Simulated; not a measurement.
The system is Ge wire along [100], 9 atoms a period, H-terminated.

The cell holds 21 atoms: 9 Ge and 12 H. Its edges and angles: a = 14.361 Å, b = 14.361 Å, c = 5.745 Å, α = 90.0°, β = 90.0°, γ = 90.0°. Vacuum lies along a and b. The structure's axis is c.

```xyz
21
Lattice="14.3610 0.0000 0.0000 0.0000 14.3610 0.0000 0.0000 0.0000 5.7445" Properties=species:S:1:pos:R:3
Ge    4.3562    7.1807    0.0000
Ge    7.1807    4.3562    0.0000
Ge    7.1807   10.0051    0.0000
Ge   10.0051    7.1807    0.0000
H     3.4429    6.2947    0.8804
H     6.2947    3.4429    0.8804
H     8.0666   10.9185    0.8804
H    10.9185    8.0666    0.8804
Ge    5.7722    8.5891    1.4189
Ge    8.5891    5.7722    1.4189
H     4.8753    9.4860    2.3177
H     9.4860    4.8753    2.3177
Ge    7.1807    7.1807    2.8723
H     4.8753    4.8753    3.4268
H     9.4860    9.4860    3.4268
Ge    5.7722    5.7722    4.3257
Ge    8.5891    8.5891    4.3257
H     3.4429    8.0666    4.8642
H     6.2947   10.9185    4.8642
H     8.0666    3.4429    4.8642
H    10.9185    6.2947    4.8642
```

Computed with an electronic-structure code: DFT r2SCAN, plane waves, PAW; bands of a perfect wire at the PBE geometry; PAW set soft_1. Run with cutoff 500 eV, 1×1×11 k-mesh, Fermi-Dirac occupations, smearing width 0.05 eV, PAW set soft 1.

Predict the electronic bands.

The 138 valence electrons fill 69 bands exactly, which allows a gap. The path shows an indirect gap of 4.21 eV (valence top at Γ, conduction bottom at Z). The least direct gap is 4.26 eV.

Electronic bands along the path, in eV, zero at the Fermi level; v1 is the highest filled band, c1 the lowest empty one:

```
  point     v4     v3     v2     v1    c1    c2    c3    c4
      Γ  -2.49  -2.17  -2.17  -2.15  2.32  2.36  2.52  2.52
halfway  -2.64  -2.21  -2.21  -2.19  2.32  2.34  2.34  2.76
      Z  -2.77  -2.34  -2.21  -2.21  2.05  2.46  2.46  2.82
```

Cost of the run (SCF and bands, r2SCAN, Ge3H4, 21 atoms, k-mesh 1×1×11, cutoff 500 eV): 5.9 min of wall time on 4 threads of Arm Neoverse V1, shared host.

[Logs are printed without paths, hosts, clocks, repeated set-up lines and the standing remarks that a program may print on its own settings, such as how far it seeks lower states.]

[Hosts, paths, dates, database ids (printed as entryN), source tags and the programs' standing remarks are cut or masked in the printed files.]
